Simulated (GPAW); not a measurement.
## Se on a S site in MoS2 monolayer: the Se K absorption edge

Aim: near-edge spectra at the defect, next to it and farther off in Se on a S site in MoS2 monolayer.

Calculated with GPAW 26.7.0; X-ray absorption from dipole matrix elements to empty bands, plane-wave PAW PBE.

## (1) The starting structure

The cell holds 21 atoms: 7 Mo, 1 Se and 13 S. Cell: a = 8.413 Å, b = 8.413 Å, c = 12.730 Å, α = 90.0°, β = 90.0°, γ = 60.0°. It derives from MoS2. Se on a S site, neutral, in a 21-site supercell of MoS2 monolayer. Vacuum lies along c.

## (2) Relaxation

The cell was built by hand, so its atoms are relaxed first: near-edge features follow bond lengths closely.

relax.py

```python
import numpy as np
from ase import Atoms
from ase.parallel import parprint, paropen
from gpaw import GPAW, PW, FermiDirac, Mixer, MixerDif, setup_paths
from ase.optimize import BFGS

atoms = Atoms('Mo7SeS13',
    cell=[[-6.36, -5.50792157, 0],
     [1.59, -8.26188235, 0],
     [0, 0, 12.73]],
    scaled_positions=[[0.9982086, 0.0030739, 0.5030249],
     [0.2857143, 0.1428571, 0.5],
     [0.1428571, 0.5714286, 0.5],
     [0.5710255, 0.2881186, 0.4982539],
     [0.4285714, 0.7142857, 0.5],
     [0.8571429, 0.4285714, 0.5],
     [0.7165392, 0.8555185, 0.4999207],
     [0.7651388, 0.0469506, 0.6213935],
     [0.0507178, 0.1932014, 0.6230356],
     [0.9022925, 0.6168294, 0.6221276],
     [0.3351174, 0.3314085, 0.621623],
     [0.1913223, 0.7625843, 0.6262065],
     [0.6165011, 0.4759641, 0.6213951],
     [0.4760068, 0.9031764, 0.625873],
     [0.7592743, 0.0479467, 0.3765702],
     [0.047619, 0.1904762, 0.3770621],
     [0.9047619, 0.6190476, 0.3770621],
     [0.3333333, 0.3333333, 0.3770621],
     [0.1904762, 0.7619048, 0.3770621],
     [0.6190476, 0.4761905, 0.3770621],
     [0.4761905, 0.9047619, 0.3770621]],
    pbc=True)
atoms.calc = GPAW(legacy_gpaw=True, mode=PW(400, force_complex_dtype=True), xc='PBE', setups={},
    kpts={'size': (2, 2, 1), 'gamma': True}, occupations=FermiDirac(0.08),
    charge=0, mixer=Mixer(0.05, 8, 50), maxiter=150,
    convergence={'density': 0.0001, 'eigenstates': 1e-6}, txt='relax.txt')
steps = []
opt = BFGS(atoms, logfile='-')
opt.attach(lambda: steps.append([atoms.get_potential_energy(), float(np.linalg.norm(atoms.get_forces(), axis=1).max())]))
done = opt.run(fmax=0.06, steps=35)
out = dict(done=bool(done), steps=steps, frac=atoms.get_scaled_positions().tolist())
import json
with paropen('out.json', 'w') as f:
    json.dump(out, f)
```

Started as:

```sh
> OMP_NUM_THREADS=1 mpirun -n 4 gpaw python relax.py
```

Numbers of over 12 decimals in the logs are rounded to 6 here.

The program printed:

```text
Input parameters:
  convergence: {density: 0.0001,
                eigenstates: 1e-06}
  kpts: {gamma: True,
         size: (2, 2, 1)}
  maxiter: 150
  mixer: {backend: pulay,
          beta: 0.05,
          method: separate,
          nmaxold: 8,
          weight: 50}
  mode: {ecut: 400.0,
         force_complex_dtype: True,
         name: pw}
  occupations: {fixmagmom: False,
                name: fermi-dirac,
[...]
Forces in eV/Ang:
[...]
19 S     0.01560   -0.01426   -0.02484
 20 S    -0.00482    0.01123   -0.02845
Step     Time          Energy          fmax
BFGS:    0 22:22:52     -153.154239        3.523375
BFGS:    1 22:23:32     -153.413334        1.876818
BFGS:    2 22:24:11     -153.517811        0.685968
BFGS:    3 22:24:42     -153.541148        0.458566
[...]
BFGS:    9 22:27:11     -153.575705        0.101081
BFGS:   10 22:27:29     -153.576354        0.049751
[key lines of the parts left out:]
Converged after 6 iterations.
Dipole moment: (9.305424, 28.274419, 0.076811) |e|*Ang
Free energy:   -153.576354
Fermi level: 1.52204
```

Wall time 5.6 min (4 MPI ranks of Arm Neoverse V2, shared host); peak memory 0.54 GiB.

In 10 steps the energy fell by 422 meV (energies extrapolated to zero smearing) and the largest force to 0.050 eV/Å. Atom 8 (Se; the text counts from 1, the script from 0) is among those that moved most, by 0.19 Å.

## (3) Ground state of the crystal

A plain self-consistent run shows whether there is a gap, which decides the set-up of the core-hole run.

scf.py

```python
import numpy as np
from ase import Atoms
from ase.parallel import parprint, paropen
from gpaw import GPAW, PW, FermiDirac, Mixer, MixerDif, setup_paths
from gpaw.test import gen
setup_paths.insert(0, '.')
gen('Se', name='nch1s', xcname='PBE', corehole=(1, 0, 0), write_xml=True)
from gpaw.mpi import world
world.barrier()

atoms = Atoms('Mo7SeS13',
    cell=[[-6.36, -5.50792157, 0],
     [1.59, -8.26188235, 0],
     [0, 0, 12.73]],
    scaled_positions=[[0.0021658, 0.9994992, 0.5000021],
     [0.2857742, 0.1433177, 0.4991096],
     [0.14249, 0.5715391, 0.4991398],
     [0.5698256, 0.2879181, 0.4999399],
     [0.4286925, 0.7142169, 0.4987391],
     [0.8574923, 0.4282896, 0.4990993],
     [0.7140292, 0.8555014, 0.4999947],
     [0.7617031, 0.0477497, 0.6360074],
     [0.0487569, 0.190739, 0.6221423],
     [0.9051983, 0.6174689, 0.6223143],
     [0.3317435, 0.3347581, 0.622254],
     [0.1920222, 0.760585, 0.6221146],
     [0.6191373, 0.4775631, 0.6220095],
     [0.4748538, 0.9047134, 0.6219745],
     [0.7620956, 0.0475402, 0.3792845],
     [0.0480553, 0.1898736, 0.3763785],
     [0.9042743, 0.6192559, 0.3763657],
     [0.3334978, 0.3338316, 0.37634],
     [0.1901672, 0.7619023, 0.3762531],
     [0.6194843, 0.475706, 0.3762187],
     [0.476377, 0.905153, 0.3763057]],
    pbc=True)
atoms.calc = calc = GPAW(legacy_gpaw=True, mode=PW(400, force_complex_dtype=True), xc='PBE', setups={7: 'nch1s'},
    kpts={'size': (3, 3, 1), 'gamma': True}, occupations=FermiDirac(0.05),
    charge=0, mixer=Mixer(0.05, 8, 50), maxiter=150,
    convergence={'density': 0.0001, 'eigenstates': 1e-6}, txt='scf.txt')
energy = atoms.get_potential_energy() + calc.get_reference_energy()
ef = calc.get_fermi_level()
out = dict(energy=energy, fermi=ef, forces=atoms.get_forces().tolist())
parprint(f'all-electron energy {energy:.4f} eV, Fermi level {ef:.4f} eV')
ev = np.array([[calc.get_eigenvalues(k, s) for k in range(len(calc.get_ibz_k_points()))] for s in range(calc.get_number_of_spins())])
out['homo'], out['lumo'], out['counts'] = ev[ev < ef].max(), ev[ev > ef].min(), sorted(set((ev < ef).sum((0, 2)).tolist()))
out['filled'] = (ev[:, 0] < ef).sum(1).tolist()
import json
with paropen('out.json', 'w') as f:
    json.dump(out, f)
```

Started as:

```sh
> OMP_NUM_THREADS=1 mpirun -n 4 gpaw python scf.py
```

The program printed:

```text
Input parameters:
  convergence: {density: 0.0001,
                eigenstates: 1e-06}
  kpts: {gamma: True,
         size: (3, 3, 1)}
  maxiter: 150
  mixer: {backend: pulay,
          beta: 0.05,
          method: separate,
          nmaxold: 8,
          weight: 50}
  mode: {ecut: 400.0,
         force_complex_dtype: True,
         name: pw}
  occupations: {fixmagmom: False,
                name: fermi-dirac,
                width: 0.05}
  setups: {7: nch1s}
  xc: PBE

Initialize ...

[... PAW data sets ...]

Reference energy: -978191.100066  # eV

Spin-paired calculation

[... convergence settings ...]
Symmetries present (total): 1
  [... symmetry matrices ...]

9 k-points: 3 x 3 x 1 Monkhorst-Pack grid
5 k-points in the irreducible part of the Brillouin zone
       k-points in crystal coordinates                weights
   0:     0.00000000    0.00000000    0.00000000          1/9
   1:     0.00000000    0.33333333    0.00000000          2/9
   2:     0.33333333   -0.33333333    0.00000000          2/9
   3:     0.33333333    0.00000000    0.00000000          2/9
   4:     0.33333333    0.33333333    0.00000000          2/9

Wave functions: Plane wave expansion
  Cutoff energy: 400.000 eV
  Number of coefficients (min, max): 14168, 14195
  Pulay-stress correction: 0.000000 eV/Ang^3 (de/decut=0.000000)
  Using FFTW library
  Wavefunction extrapolation:
    Improved wavefunction reuse through dual PAW basis

Occupation numbers: Fermi-Dirac:
  width: 0.0500  # eV

Eigensolver
   Davidson(niter=2)

Densities:
  Coarse grid: 40*40*60 grid
  Fine grid: 80*80*120 grid
  Total Charge: 0.000000

Density mixing:
  Method: separate
  Backend: pulay
  Linear mixing parameter: 0.05
  old densities: 8
  Width of damping distribution: 1.1
  Damping of long wavelength oscillations: 50

[... Hamiltonian set-up ...]
Number of atoms: 21
Number of atomic orbitals: 147
Number of bands in calculation: 114
Number of valence electrons: 182
Bands to converge: occupied

... initialized

Initializing position-dependent things.

Density initialized from atomic densities
Creating initial wave functions:
  114 bands from LCAO basis set

                        S
           Se
                   SMo
             S       S
              Mo      MoS
        S  S   S   S
         Mo     Mo      Mo
           MoS       S

        S      S

Atomic positions and initial magnetic moments

Positions:
   0 Mo     1.575429   -8.269674    6.365027    ( 0.0000,  0.0000,  0.0000)
   1 Mo    -1.589649   -2.758096    6.353665    ( 0.0000,  0.0000,  0.0000)
   2 Mo     0.002511   -5.506813    6.354050    ( 0.0000,  0.0000,  0.0000)
   3 Mo    -3.166301   -5.517300    6.364235    ( 0.0000,  0.0000,  0.0000)
   4 Mo    -1.590879   -8.261981    6.348949    ( 0.0000,  0.0000,  0.0000)
   5 Mo    -4.772671   -8.261479    6.353534    ( 0.0000,  0.0000,  0.0000)
   6 Mo    -3.180978  -11.000869    6.364933    ( 0.0000,  0.0000,  0.0000)
[...]
18 S      0.001961   -7.342173    4.789702    ( 0.0000,  0.0000,  0.0000)
  19 S     -3.183548   -7.342298    4.789264    ( 0.0000,  0.0000,  0.0000)
  20 S     -1.590564  -10.102115    4.790372    ( 0.0000,  0.0000,  0.0000)

Unit cell:
           periodic     x           y           z      points  spacing
  1. axis:    yes   -6.360000   -5.507922    0.000000    40     0.1822
  2. axis:    yes    1.590000   -8.261882    0.000000    40     0.1822
  3. axis:    yes    0.000000    0.000000   12.730000    60     0.2122

  Lengths:   8.413489   8.413489  12.730000
  Angles:   90.000000  90.000000  60.000000

Effective grid spacing dv^(1/3) = 0.2011

iter:   1  -164.112480
iter:   2  -161.213688   -0.56  -1.12
iter:   3  -155.409938   -0.64  -1.17
iter:   4  -154.644908   -1.37  -1.32
iter:   5  -154.134028   -1.17  -1.39
iter:   6  -154.969927   -1.04  -1.66
iter:   7  -153.623820   -1.74  -1.65
iter:   8  -153.680601   -2.93  -2.20
iter:   9  -153.676897c  -3.33  -2.33
iter:  10  -153.645775c  -3.20  -2.33
iter:  11  -153.608374c  -3.20  -2.38
iter:  12  -153.604413c  -3.53  -2.71
iter:  13  -153.599195c  -3.84  -2.78
iter:  14  -153.597069c  -3.82  -3.03
iter:  15  -153.597204c  -4.40  -3.40
iter:  16  -153.597085c  -5.37  -3.55
iter:  17  -153.597074c  -5.78  -3.74
iter:  18  -153.597065c  -5.96  -3.80
iter:  19  -153.597124c  -5.59  -3.98
iter:  20  -153.597059c  -6.09c -3.89
iter:  21  -153.597059c  -6.52c -4.40c

Converged after 21 iterations.

Dipole moment: (9.304665, 28.274940, 0.076986) |e|*Ang

Energy contributions relative to reference atoms: (reference = -978191.100066)

Kinetic:        -10.247679
Potential:      -34.524008
External:        +0.000000
XC:            -107.498752
Entropy (-ST):   -0.000000
Local:           -1.326620
SIC:             +0.000000
--------------------------
Free energy:   -153.597059
Extrapolated:  -153.597059

Showing only first 2 kpts
 Kpt  Band  Eigenvalues  Occupancy
  0    89     -0.01665    2.00000
  0    90      0.57564    2.00000
  0    91      2.70232    0.00000
  0    92      2.70586    0.00000

  1    89      0.35318    2.00000
  1    90      0.45264    2.00000
  1    91      2.58310    0.00000
  1    92      2.61357    0.00000

Fermi level: 1.47186

Gap: 1.687 eV
Transition (v -> c):
  (s=0, k=2, n=90, [0.33, -0.33, 0.00]) -> (s=0, k=2, n=91, [0.33, -0.33, 0.00])
No difference between direct/indirect transitions

Forces in eV/Ang:
  0 Mo   -0.03974   -0.00142   -0.00147
  1 Mo   -0.01462   -0.00333    0.01110
  2 Mo    0.01078   -0.00920    0.01119
  3 Mo    0.02399   -0.01594    0.00599
  4 Mo    0.00703   -0.00373    0.01124
  5 Mo   -0.01163    0.02323    0.00766
  6 Mo    0.03051    0.05456    0.00463
[...]
18 S     0.00329   -0.01570   -0.01188
 19 S     0.01067   -0.00343   -0.01774
 20 S    -0.00911    0.00555   -0.01768
Scalar-relativistic atomic PBE calculation for Se (Selenium, Z=34)
Core hole in 1s state (1s occupation: 2.0)
600 radial gridpoints.
|------------------------------------------------|
|------------------------------------------------|
[... the atom generator's iteration count ...]

Energy contributions:
-------------------------
Kinetic:    +2477.789467
XC:           -87.790224
Potential:  -4819.259293
-------------------------
Total:      -2429.260050

state      eigenvalue         ekin         rmax
-----------------------------------------------
1s^2.0 :  -459.242753   587.200225        0.029
2s^2.0 :   -59.035804   114.329805        0.165
2p^6.0 :   -51.951958   111.151680        0.132
3s^2.0 :    -7.842399    26.895981        0.502
3p^6.0 :    -5.622421    24.303443        0.500
3d^10.0:    -1.952373    19.200755        0.453
4s^2.0 :    -0.634914     3.625453        1.511
4p^4.0 :    -0.239319     2.237064        1.809
-----------------------------------------------
(units: Bohr and Hartree)

Generating PAW setup
Kinetic energy of the core from tauc = 2492.234148
Cutoffs:
rc(s)=1.600
rc(p)=1.900
rc(d)=1.600
rc(vbar)=1.440
rc(comp)=1.600
rc(nct)=1.900

Kinetic energy of the core states: 2461.590304
Charge: 0.0
Core electrons: 28.0
Valence electrons: 6.0
Pseudo-core charge: 1.078259
Shape function alpha=3.906
Pseudo-electron charge 7.368440
state    eigenvalue         norm
--------------------------------
4s(2) :    -0.634914     1.091049
*s    :     0.365086
4p(4) :    -0.239319     1.027021
*p    :     0.760681
*d    :     0.000000
--------------------------------

Diagonalizing with gridspacing h=0.050

state   all-electron     PAW
-------------------------------
4s:      -0.634914    -0.635422
4p:      -0.239319    -0.239692
*d:                    0.039336
*f:                    0.072876
-------------------------------
all-electron energy -978344.6971 eV, Fermi level 1.4719 eV
```

Wall time 95 s (4 MPI ranks); peak memory 0.39 GiB; 6.3 min of CPU time.

The mesh shows a gap of 1.69 eV. The excited electron is kept all the same, which keeps the cell neutral.

## (4) Reference energy of the cell

The photon energy needs a difference of total energies, so the cell and mesh of the coming hole run are first run without a hole.

Edit scf.py of step 3 so:

```diff
@@ -37,3 +37,3 @@
 atoms.calc = calc = GPAW(legacy_gpaw=True, mode=PW(400, force_complex_dtype=True), xc='PBE', setups={7: 'nch1s'},
-    kpts={'size': (3, 3, 1), 'gamma': True}, occupations=FermiDirac(0.05),
+    kpts={'size': (2, 2, 1), 'gamma': True}, occupations=FermiDirac(0.02),
     charge=0, mixer=Mixer(0.05, 8, 50), maxiter=150,
```

The program printed:

```text
Input parameters:
  convergence: {density: 0.0001,
                eigenstates: 1e-06}
  kpts: {gamma: True,
         size: (2, 2, 1)}
  maxiter: 150
  mixer: {backend: pulay,
          beta: 0.05,
          method: separate,
          nmaxold: 8,
          weight: 50}
  mode: {ecut: 400.0,
         force_complex_dtype: True,
         name: pw}
  occupations: {fixmagmom: False,
                name: fermi-dirac,
[...]
4s(2) :    -0.634914     1.091049
*s    :     0.365086
4p(4) :    -0.239319     1.027021
*p    :     0.760681
*d    :     0.000000
--------------------------------

Diagonalizing with gridspacing h=0.050

state   all-electron     PAW
-------------------------------
4s:      -0.634914    -0.635422
4p:      -0.239319    -0.239692
*d:                    0.039336
*f:                    0.072876
-------------------------------
all-electron energy -978344.6756 eV, Fermi level 1.6625 eV
[key lines of the parts left out:]
Converged after 20 iterations.
Dipole moment: (9.305208, 28.274699, 0.077082) |e|*Ang
Free energy:   -153.575491
Fermi level: 1.66249
```

Elapsed: 65 s, on 4 MPI ranks; peak memory 0.51 GiB; 4.3 min of CPU time.

Reference energy: -978344.676 eV with the cores included.

(Continued in part 2 of 3.)

[Banner, clock and machine lines of the logs are left out without a mark of their own.]

[Logs are printed without paths, hosts, clocks, repeated set-up lines and the standing remarks that a program may print on its own settings, such as how far it seeks lower states.]

[Hosts, paths, dates, database ids (printed as entryN), source tags and the programs' standing remarks are cut or masked in the printed files.]

[Lists of maxima count a maximum above −3 eV only where it reaches 4 % of the highest in the window and stands out from its surroundings by 2 % of it (1.5 % where it reaches 55 %); shoulders and weaker maxima are passed over, and of the rest the first, up to two pre-edge ones and the few strongest are named.]
